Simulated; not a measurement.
**Simulated STM of V2NO2 MXene, 2 layers, AA**

What would an STM show on V2NO2 MXene, 2 layers, AA at several biases?

Main program and level: unnamed code; plane-wave DFT, r2SCAN-D4, built-in PAW, in the first sound run; inputs show where later runs differ.

## 1. Set-up

The cell holds 10 atoms: 4 O, 4 V and 2 N. Cell: a = 2.941 Å, b = 2.941 Å, c = 55.043 Å, α = 90.0°, β = 90.0°, γ = 120.0°. Vacuum lies along c.

## 2. Relaxing the slab

The starting cell is a guess, so the in-plane lattice and the atoms are relaxed first, with the slab cut off from its images along the normal.

File input.yaml:

```yaml
crystal:
  lattice:
    - [2.940652, 0.0, 0.0]
    - [-1.470326, 2.5466793357, 0.0]
    - [0.0, 0.0, 55.0434617317]
  atoms:
    - { symbol: O, position: [0.3333333333, 0.6666666667, 0.3906004333] }
    - { symbol: V, position: [0.6666666667, 0.3333333333, 0.4110490472], spin: 2.0 }
    - { symbol: "N", position: [0.0, 0.0, 0.4321288067] }
    - { symbol: V, position: [0.3333333333, 0.6666666667, 0.4532085662], spin: 2.0 }
    - { symbol: O, position: [0.6666666667, 0.3333333333, 0.4736571801] }
    - { symbol: O, position: [0.3333333333, 0.6666666667, 0.5263428199] }
    - { symbol: V, position: [0.6666666667, 0.3333333333, 0.5467914338], spin: 2.0 }
    - { symbol: "N", position: [0.0, 0.0, 0.5678711933] }
    - { symbol: V, position: [0.3333333333, 0.6666666667, 0.5889509528], spin: 2.0 }
    - { symbol: O, position: [0.6666666667, 0.3333333333, 0.6093995667] }
  periodic: [true, true, false]
magnetization:
  spin_polarized: true
kpoints:
  mp_grid: { grid: [11, 11, 1] }
hamiltonian:
  xc: r2scan
  dispersion: d4
scf:
  occupations: { method: fermi_dirac, width: 0.05 }
  convergence: { dr2_threshold: 1.0e-09 }
relax:
  f_tol: 0.015
  max_steps: 90
  cell: {}
output:
  write_potential: true
  write_density: true
  volumetric_format: npy
```

On the command line:

```bash
$ dft run input.yaml --threads 4 --pin off --max-ram 12288MiB --backend cpu --events-out ev --progress --plain --runs-dir out
```

Numbers of over 12 decimals in the logs are rounded to 6 here.

The log of the run:

```text
Warning: relax.cell: scf.convergence.dr2_threshold = 1e-9 eV is looser than the 2.05797646985e-10 eV advised for a relaxation that steers and ends on the stress (1e-10 eV for each atom of the cell: 10, times the square of relax.cell.stress_2d_tol = 0.05 N/m over 22.0 Å (the atoms' height at the walk's start and 5 Å past either face), 2.268e-2 GPa, over a crystal's default 0.05). What an SCF threshold leaves in a stress goes as its square root, and in the free energy as the threshold itself, and one threshold admits the most on a small cell: [figures from the program's tests cut] Set scf.convergence.dr2_threshold to 2.05797646985e-10 eV or tighter. [rest of the remark cut]
Engine: dft, aarch64-unknown-linux-gnu
Pseudopotentials: kind: paw
Pseudopotential: O, paw, valence charge 6, recommended cutoff 500 eV (meta_gga), O.paw
Pseudopotential: V, paw, valence charge 13, recommended cutoff 500 eV (meta_gga), V.paw
Pseudopotential: N, paw, valence charge 5, recommended cutoff 500 eV (meta_gga), N.paw
Functional definition: r2SCAN
  parameter k0 = 0.174
  parameter k1 = 0.065
  parameter a1 = 4.9479
  exchange = r2scan_x(k0 = k0, k1 = k1, a1 = a1)
  correlation = r2scan_c
Crystal: 10 atoms, lattice volume = 412.215 Å³
Basis set: ecut = 500 eV, 10641 PW (Γ), exchange–correlation on 96×96×1620 points (64 copies of the dense FFT grid, shifted against one another)
Bands: 57, of which v1, the nominal top of the filled ones, is band 43 counted from 1 (42 counted from 0)
Symmetry: 12 space group operations
Space group: P-3m1 (ITA 164), of the structure as read, at distance tolerance 7.4e-5 Å
Magnetic group: BNS 164.85 (UNI 1315), of the structure as read, at distance tolerance 7.4e-5 Å
k-points: 16 of 121
Non-local potential: O, projectors of the file, l = 0: 2, l = 1: 2, l = 2: 1
Non-local potential: V, projectors of the file, l = 0: 3, l = 1: 2, l = 2: 3, l = 3: 1
Non-local potential: N, projectors of the file, l = 0: 2, l = 1: 2, l = 2: 1
PAW form: soft (Blöchl's): semilocal exchange-correlation on the pseudo side does not see the compensation charge
PAW frozen core: O, regenerated for the run's functional (the file was generated under x = pbe(κ = 0.804, μ = 0.219515), c = pbe(β = 0.066725))
PAW frozen core: V, regenerated for the run's functional (the file was generated under x = pbe(κ = 0.804, μ = 0.219515), c = pbe(β = 0.066725))
PAW frozen core: N, regenerated for the run's functional (the file was generated under x = pbe(κ = 0.804, μ = 0.219515), c = pbe(β = 0.066725))
PAW one-centre angular grid: O, 302 points (default); XC on 160 Gauss nodes
PAW one-centre angular grid: V, 590 points (default); XC on 160 Gauss nodes
PAW one-centre angular grid: N, 302 points (default); XC on 160 Gauss nodes
Initial density: superposition of atomic densities (neutral atoms: chi_scale 0, normalization atom)
Starting moments: Σ|m| = 8 μB on 4 of 10 sites
Initial wavefunctions: pseudopotential atomic-orbital guess
Functional: x = r2scan, c = r2scan; τ floored in thin density (d = 2e-4 eV/Å³)
SCF iter   1: F=—  HF=-14731.360803 eV  |F-HF|=—  |Δ(HF+E_count)|=         —  Δρ=6.51e-2 (↑6.51e-2 ↓4.45e-2)  dr2=5.04e1  dr2_τ=9.15e-1  dr2_m=1.81e0  M=4.689 μB ∫|m|=5.246 μB  β_m=0.72  ethr=3.10e-3  ⟨swp⟩=14.9  Hψ=11782  notcnv=0
Mixer restart at iter 1: flushing history
preconditioner: auto → LDOS  [metal: Δε(μ)=0.005 eV  Ē_g=11.523 eV  σ=0.050 eV  W_gap=0.02  n_scr=36 (ndim 8)  ℏωp=13.4 eV  f_vac=0.726  D(μ)=8.21/eV (n_scr^D=32)]
spin=Collinear: LDOS preconditioning applied to the charge; magnetization (m = ρ↑ − ρ↓) channel mixes plain (no charge-response kernel on spin).
SCF iter   2: F=—  HF=-14724.659670 eV  |F-HF|=—  |Δ(HF+E_count)|=    6.70e0  Δρ=3.53e-2 (↑3.53e-2 ↓3.02e-2)  dr2=2.15e1  dr2_τ=7.02e-2  dr2_m=1.01e-1  M=4.679 μB ∫|m|=5.244 μB  β_m=0.33  ethr=3.10e-3  ⟨swp⟩=4.4  Hψ=5028  notcnv=0  defer=110  κ⁻¹=1.0e0(r=1)
SCF iter   3: F=—  HF=-14719.784762 eV  |F-HF|=—  |Δ(HF+E_count)|=    4.87e0  Δρ=1.54e-2 (↑1.21e-2 ↓1.54e-2)  dr2=6.55e-1  dr2_τ=3.01e-2  dr2_m=4.61e-1  M=4.576 μB ∫|m|=5.121 μB  β_m=0.84  ethr=3.10e-3  ⟨swp⟩=4.6  Hψ=5081  notcnv=0  defer=116  κ⁻¹=4.6e-2(r=2)
SCF iter   4: F=—  HF=-14720.265589 eV  |F-HF|=—  |Δ(HF+E_count)|=   4.81e-1  Δρ=5.87e-3 (↑5.23e-3 ↓5.87e-3)  dr2=2.27e-1  dr2_τ=6.84e-3  dr2_m=1.88e-2  M=4.585 μB ∫|m|=5.112 μB  β_m=1.00  ethr=7.62e-4  ⟨swp⟩=3.2  Hψ=3966  notcnv=0  defer=118  κ⁻¹=1.1e-2(r=3)
SCF iter   5: F=—  HF=-14720.348757 eV  |F-HF|=—  |Δ(HF+E_count)|=         —  Δρ=3.19e-3 (↑3.19e-3 ↓2.83e-3)  dr2=3.17e-2  dr2_τ=2.16e-3  dr2_m=1.17e-2  M=4.372 μB ∫|m|=4.831 μB  β_m=1.00  ethr=2.64e-4  ⟨swp⟩=2.8  Hψ=3799  notcnv=0  defer=118  κ⁻¹=1.1e-2(r=3)
SCF iter   6: F=—  HF=-14723.715106 eV  |F-HF|=—  |Δ(HF+E_count)|=         —  Δρ=4.31e-2 (↑4.31e-2 ↓4.00e-2)  dr2=1.36e-1  dr2_τ=2.37e-1  dr2_m=6.48e0  M=0.511 μB ∫|m|=4.244 μB  β_m=1.00  ethr=3.68e-5  ⟨swp⟩=2.4  Hψ=2822  notcnv=0  defer=118  κ⁻¹=1.1e-2(r=3)
SCF iter   7: F=—  HF=-14720.888666 eV  |F-HF|=—  |Δ(HF+E_count)|=    2.83e0  Δρ=6.87e-3 (↑6.87e-3 ↓6.57e-3)  dr2=3.12e-1  dr2_τ=1.02e-2  dr2_m=9.60e-2  M=0.142 μB ∫|m|=4.553 μB  β_m=0.30  ethr=5.81e-5  ⟨swp⟩=5.9  Hψ=5920  notcnv=0  defer=118  κ⁻¹=1.1e-2(r=3)
SCF iter   8: F=—  HF=-14720.851383 eV  |F-HF|=—  |Δ(HF+E_count)|=   3.73e-2  Δρ=5.11e-3 (↑3.59e-3 ↓5.11e-3)  dr2=9.92e-2  dr2_τ=1.84e-3  dr2_m=5.77e-2  M=0.068 μB ∫|m|=4.685 μB  β_m=0.30  ethr=5.81e-5  ⟨swp⟩=5.3  Hψ=5499  notcnv=0  defer=66  κ⁻¹=8.7e-4(r=4)
SCF iter   9: F=—  HF=-14720.869158 eV  |F-HF|=—  |Δ(HF+E_count)|=   1.78e-2  Δρ=2.43e-3 (↑2.12e-3 ↓2.43e-3)  dr2=4.12e-2  dr2_τ=3.49e-4  dr2_m=1.52e-2  M=0.025 μB ∫|m|=4.742 μB  β_m=0.34  ethr=5.81e-5  ⟨swp⟩=3.3  Hψ=4037  notcnv=0  defer=66  κ⁻¹=4.7e-4(r=5)
SCF iter  10: F=—  HF=-14720.889154 eV  |F-HF|=—  |Δ(HF+E_count)|=   2.00e-2  Δρ=1.55e-3 (↑1.15e-3 ↓1.55e-3)  dr2=1.08e-2  dr2_τ=2.23e-4  dr2_m=5.27e-3  M=0.032 μB ∫|m|=4.860 μB  β_m=1.00  ethr=4.80e-5  ⟨swp⟩=3.1  Hψ=4378  notcnv=0  defer=66  κ⁻¹=2.4e-4(r=6)
SCF iter  11: F=—  HF=-14720.889744 eV  |F-HF|=—  |Δ(HF+E_count)|=   5.90e-4  Δρ=7.21e-4 (↑4.85e-4 ↓7.21e-4)  dr2=1.71e-3  dr2_τ=5.45e-5  dr2_m=1.08e-3  M=0.015 μB ∫|m|=4.909 μB  β_m=0.71  ethr=1.25e-5  ⟨swp⟩=3.6  Hψ=4152  notcnv=0  defer=66  κ⁻¹=4.0e-5(r=7)
SCF iter  12: F=—  HF=-14720.890320 eV  |F-HF|=—  |Δ(HF+E_count)|=   5.76e-4  Δρ=2.85e-4 (↑1.74e-4 ↓2.85e-4)  dr2=3.70e-4  dr2_τ=7.07e-6  dr2_m=6.43e-5  M=0.004 μB ∫|m|=4.936 μB  β_m=0.30  ethr=1.98e-6  ⟨swp⟩=3.4  Hψ=3931  notcnv=0  defer=66  κ⁻¹=1.9e-6(r=8)
[...]
SCF iter   4: F=—  HF=-14722.350179 eV  |F-HF|=—  |Δ(HF+E_count)|=   1.21e-7  Δρ=2.42e-6 (↑2.42e-6 ↓2.25e-6)  dr2=7.65e-8  dr2_τ=1.07e-9  dr2_m=1.94e-9  M=0.002 μB ∫|m|=5.618 μB  β_m=1.00  ethr=3.76e-10  ⟨swp⟩=2.5  Hψ=3524  notcnv=0  κ⁻¹=1.1e-2(r=3)
SCF iter   5: F=—  HF=-14722.350179 eV  |F-HF|=—  |Δ(HF+E_count)|=   9.25e-8  Δρ=7.62e-7 (↑7.62e-7 ↓6.93e-7)  dr2=3.04e-9  dr2_τ=2.01e-10  dr2_m=1.91e-10  M=0.002 μB ∫|m|=5.618 μB  β_m=1.00  ethr=8.89e-11  ⟨swp⟩=3.0  Hψ=3637  notcnv=0  κ⁻¹=3.9e-3(r=4)
SCF iter   6: F=—  HF=-14722.350179 eV  |F-HF|=—  |Δ(HF+E_count)|=   2.10e-8  Δρ=4.61e-7 (↑4.61e-7 ↓4.35e-7)  dr2=1.38e-9  dr2_τ=3.83e-11  dr2_m=1.66e-11  M=0.002 μB ∫|m|=5.618 μB  β_m=1.00  ethr=3.53e-12  ⟨swp⟩=3.4  Hψ=4163  notcnv=0  κ⁻¹=6.0e-4(r=5)
SCF iter   7: F=—  HF=-14722.350179 eV  |F-HF|=—  |Δ(HF+E_count)|=   1.86e-8  Δρ=1.77e-7 (↑1.67e-7 ↓1.77e-7)  dr2=1.17e-10  dr2_τ=6.33e-12  dr2_m=5.69e-12  M=0.002 μB ∫|m|=5.618 μB  β_m=1.00  ethr=1.60e-12  ⟨swp⟩=3.0  Hψ=3773  notcnv=0  κ⁻¹=2.0e-4(r=6)
SCF iter   8: F=-14722.350179 eV  HF=-14722.350179 eV  |F-HF|=5.85e-9  |Δ(HF+E_count)|=   3.69e-9  Δρ=1.13e-7 (↑1.13e-7 ↓9.51e-8)  dr2=1.92e-10  dr2_τ=1.67e-12  dr2_m=6.36e-12  M=0.002 μB ∫|m|=5.618 μB  ethr=1.00e-12  ⟨swp⟩=12.8  Hψ=13090  notcnv=0
the starting moments were not kept: 2 of 4 ended reversed and 2 kept their direction, counting a site from 0.1 μB. The largest reversed, site 8 (counted from 0, in the order of the report's site_moments_mub), started with +2.0 μB and closes at -1.0e0 μB in its sphere. The net magnetisation is 2.3e-3 μB in size, at most 0.1 of the 8 μB that the starting moments add up to as vectors.
SCF 7 converged in 8 iterations: F = -14722.350179 eV  dr2 = 1.92e-10
relax step   7: F+E_penalty+E_count = -14722.35017927 eV  Δ(F+E_penalty+E_count) = +1.261e-3 eV  max|allowed force component| = 2.798e-3 eV/Å  Δτ_max = 0.0000 Å  P = +0.010 N/m  Ω = 405.136 Å³  fix = [c, alpha, beta]  reactions: c +0.000 N/m  stress off target by 1.01e-2 N/m on what of the cell is left free  SCF on the basis re-selected at this cell (its energy is not comparable with the rows above)  (8 SCF iters)
basis re-selected at this cell: Δ(F+E_penalty+E_count) = +1.261e-3 eV, ΔP = +0.016 N/m vs the last step (what re-selecting the basis moved, of the pressure what is left beyond the Pulay correction that the steps carried, after the strain that the cell walked since its last selection, with what the two solves' SCF thresholds leave and, on support functions, any second-order correction that the steps lacked; it is no m [...]
WARN: The output density's exchange-correlation potential varies sharply where the density is thin. Do not read a vacuum level from v_tot or v_xc, or from such a field of the output density. On a cell that repeats whose density bears no net charge and no dipole along the vacuum's axis use v_es (v_loc + v_h of the components); under efield.dipole_correction with no amplitude use v_es + v_field, which holds any externa [...]
an SCF from antiferromagnetic starting moments (0.00, 2.00, 0.00, -2.00, 0.00, 0.00, 2.00, 0.00, -2.00, 0.00 Bohr magnetons, atom by atom) was not made, so that it is not known whether that order lies lower: the deck asks for what bars it, or types moments that do (magnetization.spin_polarized, in the input reference, names some of the keys), or the run goes by scf.lower_state_search: light, the default, which as a rule tries one only behind a close that has lost an order of both signs, or on which an open d or half-filled 4f shell of a PAW file has lost a moment that was set nearer to Hund's than to what is left; [rest of the remark cut]
SCF converged after 8 iterations
Stability not checked: this state was not tested for a lower state beside it, because the mixer in use, unlike msr1, does not test its closes by its own steps (another_mixer; see scf.mixing.algorithm and scf.lower_state_search)
Magnetization: 0.0023 μB (43.0012 up, 42.9988 down)
Absolute magnetization: 5.6168 μB (∫|ρ↑−ρ↓|, with the PAW one-centre terms)
Spin contamination: 2.3984 ħ² per cell (⟨S²⟩ above its minimum at these occupations)
Per-site moments (μB) at R_I (Å): [(0.000479158, 0.790518), (-1.030250, 0.790518), (-0.000248833, 0.862520), (1.031786, 0.789675), (-0.00268598, 0.789675), (-0.00268598, 0.789675), (1.031786, 0.789675), (-0.000248833, 0.862520), (-1.030250, 0.790518), (0.000479158, 0.790518)]
Free energy (F): -14722.350179 eV
Harris-Foulkes:  -14722.350179 eV  (|F-HF|=5.85e-9)
Internal energy: -14722.294918 eV  (E = F + TS)
E sigma→0 (E₀):  -14722.322548 eV
Entropy (-TS):   -0.055262 eV (-5.526 meV/atom)
Fermi energy:    -6.185339 eV
--- Per-component energies (eV) ---
  E_band       = -2464.435869
  E_kinetic    = 2315.010826
  E_local      = -863621.768644  (includes V_loc(G=0)·N_el)
  E_nonlocal   = 91.041742
  E_hartree    = 430496.674906
  E_xc         = -921.970161
  E_vxc        = -1331.654251  (∫ρ·V_xc dr)
  E_paw        = -5378.530850  (= ΣΔE_a)
  E_vpaw       = -996.400202  (= ΣTr[D̂ρ^β])
  E_aug_tail   = 0.004725  (compensation charges beyond the density's cutoff)
  E_vtau       = 85.975116  (kinetic-family band-sum trace: ∫τ·v_τ [+ j·A + Jᵃ·Aᵃ] dr)
  E_ewald      = 422299.337452
  E_disp       = -0.844897  (pairwise vdW)
  E_core_change = -1.250016  (= ΣΔE_core)
  E_smearing   = -0.055262  (= −TS)
  E_closure    = 0.000000  (closes the sum)
  Σ components = -14722.350179   (vs F -14722.350179, Δ=0.00e0)
--- Forces (eV/Å), atoms counted from 1 ---
  atom   1  O      0.00000000    -0.00000000     0.00006857
  atom   2  V     -0.00000000    -0.00000000     0.00279835
  atom   3  N     -0.00000000     0.00000000     0.00085807
  atom   4  V      0.00000000     0.00000000    -0.00220500
  atom   5  O      0.00000000     0.00000000    -0.00247876
  atom   6  O     -0.00000000    -0.00000000     0.00247876
  atom   7  V     -0.00000000    -0.00000000     0.00220500
  atom   8  N     -0.00000000    -0.00000000    -0.00085807
  atom   9  V      0.00000000     0.00000000    -0.00279835
  atom  10  O     -0.00000000     0.00000000    -0.00006857
  max |Σ_I F_I| component: 4.63e-17 eV/Å
--- 2D stress c σ (N/m, compression-positive) ---
        0.010072       0.000000       0.000000
        0.000000       0.010072       0.000000
        0.000000       0.000000       0.000000
  P = ½ c Tr σ = 0.0101 N/m
--- Band table (eV; the first three rows and the last of 32) ---
  k-point 0 ↑: bands = [... 39 lower, -8.3590, -7.3917, -7.3917, -7.3773, -7.3773, -5.7483, -5.6273, -4.8305, ... 10 higher]
  k-point 1 ↑: bands = [... 39 lower, -8.5723, -7.2028, -7.1746, -7.0508, -7.0324, -5.6601, -5.5563, -4.7922, ... 10 higher]
  k-point 2 ↑: bands = [... 39 lower, -8.6851, -7.1082, -7.0169, -6.6597, -6.6425, -5.4489, -5.3999, -4.7700, ... 10 higher]
  k-point 15 ↓: bands = [... 39 lower, -9.9446, -6.5181, -6.5138, -6.1457, -6.1446, -5.6504, -5.6483, -4.9309, ... 10 higher]
  the weakly bound empty levels are not read free of the cell's end (no_gap_told)
--- Relaxed structure (6 steps of the walk, 6 accepted, 1 SCFs on fresh bases) ---
  F+E_penalty+E_count = -14722.35017927 eV   max|allowed force component| = 2.798e-3 eV/Å   (the final SCF, on the basis selected at the relaxed cell)
  cell:  # Å, volume = 405.1355 Å³
    - [2.915291, 0, 0]
    - [-1.457646, 2.524716, 0]
    - [0, 0, 55.0434617317]
  atoms:
    - { symbol: O, position: [0.333333, 0.666667, 0.398554] }
    - { symbol: V, position: [0.666667, 0.333333, 0.415202] }
    - { symbol: N, position: [1.1662831823717205e-17, 0, 0.437741] }
    - { symbol: V, position: [0.333333, 0.666667, 0.460280] }
    - { symbol: O, position: [0.666667, 0.333333, 0.476849] }
    - { symbol: O, position: [0.333333, 0.666667, 0.523151] }
    - { symbol: V, position: [0.666667, 0.333333, 0.539720] }
    - { symbol: N, position: [-1.1662831823717203e-17, 0, 0.562259] }
    - { symbol: V, position: [0.333333, 0.666667, 0.584798] }
    - { symbol: O, position: [0.666667, 0.333333, 0.601446] }
```

It took 4.8 min on 4 threads of Arm Neoverse V2, shared host; peak memory 2.4 GiB; 19 min of CPU time.

Step by step:

| step | energy less that of the first step (eV) | largest force component (eV/Å) | volume (Å³) |
| --- | --- | --- | --- |
| 1 | 0.0000 | 3.1036 | 412.21 |
| 2 | -1.1672 | 1.6884 | 407.86 |
| 3 | -1.4071 | 0.3351 | 395.81 |
| 4 | -1.4595 | 0.0801 | 403.90 |
| 5 | -1.4604 | 0.0156 | 405.01 |
| 6 | -1.4604 | 0.0027 | 405.14 |
| 7* | -1.4591 | 0.0028 | 405.14 |

Relaxation steps marked * repeat the geometry before them on a plane-wave basis chosen anew for their cell, so energy and pressure can jump there.

The run keeps the 12 symmetry operations that it works with, so distortions that break them were not tested.

| cell as run | before | after | change |
| --- | --- | --- | --- |
| a (Å) | 2.941 | 2.915 | -0.9 % |
| b (Å) | 2.941 | 2.915 | -0.9 % |

The atoms that moved most (Å, along periodic axes as changes of fractional coordinates times the final cell, across vacuum about the mean position):

| atom | dx | dy | dz | length |
| --- | --- | --- | --- | --- |
| O1 | 0.000 | 0.000 | 0.438 | 0.438 |
| O10 | 0.000 | 0.000 | -0.438 | 0.438 |
| V7 | 0.000 | 0.000 | -0.389 | 0.389 |
| V4 | 0.000 | 0.000 | 0.389 | 0.389 |
| N8 | 0.000 | 0.000 | -0.309 | 0.309 |
| N3 | 0.000 | 0.000 | 0.309 | 0.309 |
| V2 | 0.000 | 0.000 | 0.229 | 0.229 |
| V9 | 0.000 | 0.000 | -0.229 | 0.229 |

This step gave:

```yaml
energy_at_zero_smearing: -14722.3225 eV
total_moment: 0 μB
```

Site moment by atom:

| atom | site moment (μB) |
| --- | --- |
| O1 | 0.00 |
| V2 | -1.03 |
| N3 | 0.00 |
| V4 | 1.03 |
| O5 | 0.00 |
| O6 | 0.00 |
| V7 | 1.03 |
| N8 | 0.00 |
| V9 | -1.03 |
| O10 | 0.00 |

The lattice constant a goes from 2.941 to 2.915 Å.

(Continued in part 2 of 3.)

[Logs are printed without paths, hosts, clocks, repeated set-up lines and the standing remarks that a program may print on its own settings, such as how far it seeks lower states.]

[Hosts, paths, dates, database ids (printed as entryN), source tags and the programs' standing remarks are cut or masked in the printed files.]
